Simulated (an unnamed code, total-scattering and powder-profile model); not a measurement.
# What does this PDF say?

The sample is crystalline LiAgBr3. G(r) = 4πr[ρ(r) − ρ₀] is calculated in real space: each pair gives a Gaussian of variance (Ui + Uj)(1 − δ₂/r² + Qbroad²r²) and weight bi bj/⟨b⟩², damped by exp(−(Qdamp r)²/2) and cut at Qmax. Settings: neutron weights, Uiso Ag 0.0068, Br 0.0079, Li 0.0165 Å², Qmax 35 Å⁻¹, Qdamp 0.01 Å⁻¹, Qbroad 0.017 Å⁻¹, δ₂ 2 Å², r up to 12.0 Å.

```text
 1.00  -0.42   1.20  -0.50   1.40  -0.59   1.60  -0.67
 1.80  -0.76   2.00  -0.84   2.20  -0.95   2.40  -1.19
 2.60   3.24   2.80   0.99   3.00  -1.39   3.20  -1.46
 3.40  -1.11   3.60   2.23   3.80   4.97   4.00  -0.91
 4.20  -2.70   4.40  -2.16   4.60  -1.96   4.80  -2.06
 5.00  -2.21   5.20   0.81   5.40   1.40   5.60  -1.80
 5.80   1.90   6.00   3.46   6.20   0.37   6.40   3.45
 6.60   1.45   6.80  -1.31   7.00  -2.91   7.20  -2.15
 7.40   0.39   7.60   0.79   7.80   2.40   8.00   1.26
 8.20   0.94   8.40   1.91   8.60  -1.45   8.80  -3.77
 9.00  -2.13   9.20  -1.89   9.40  -0.78   9.60   1.02
 9.80   4.08  10.00  -0.27  10.20  -1.53  10.40  -3.59
10.60  -1.50  10.80   2.09  11.00   2.15  11.20   0.72
11.40  -0.56  11.60  -0.24  11.80  -0.11  12.00   3.84
```
(pairs of r in Å and G in Å⁻²)

**Question.** Assign the peaks at low r and give the coordination.

| maximum (Å) | G (Å⁻²) | heaviest pairs near it |
| --- | --- | --- |
| 2.66 | 4.3 | Ag–Br 2.646 to 2.671 Å, 6 per Ag on average; Br–Li 2.537 Å, 1 per Br on average (negative weight) |
| 3.76 | 5.2 | Br–Br 3.636 to 3.831 Å, 7.3 per Br on average |

Weights bi bj/⟨b⟩² an atom pair: Ag–Ag 1.47, Ag–Br 1.69, Ag–Li -0.47, Br–Br 1.94, Br–Li -0.54, Li–Li 0.15.

Pairs of Li with the other elements have negative weight and lower G where they fall. Further pairs under 3.3 Å, not among the heaviest above: Ag–Li 3.080 Å, 1 per Ag.

Some elements scatter nearly alike (Ag and Br), so their split among the neighbours comes from the model, not from G(r).

Below the shortest distance G follows −4πρ₀r with ρ₀ = 0.0334 Å⁻³, a slope of -0.420 Å⁻³. The cut at Qmax adds ripples of period 2π/Qmax = 0.18 Å.

The structure:

Space group Cm (no. 8), a = 7.6601 Å, b = 7.3718 Å, c = 5.3109 Å, β = 92.83°.

| site | atom | x | y | z |
| --- | --- | --- | --- | --- |
| 2a | Ag | 0.4686 | 0 | 0.5237 |
| 4b | Br | 0.7128 | 0.7459 | 0.5329 |
| 2a | Br | 0.4598 | 0 | 0.0254 |
| 2a | Li | 0.1463 | 0 | 0.8484 |

A made-up structure: cell and coordinates come from a PBEsol relaxation of a made-up starting structure.

Cost of the run (unnamed code, cell relaxation, PBEsol, LiAgBr3, 5 atoms, k-mesh 5×5×5, cutoff 420 eV): 42 s of wall time on 4 threads of Arm Neoverse V1, shared host.

[Logs are printed without paths, hosts, clocks, repeated set-up lines and the standing remarks that a program may print on its own settings, such as how far it seeks lower states.]

[A formula made up here can match a known compound.]
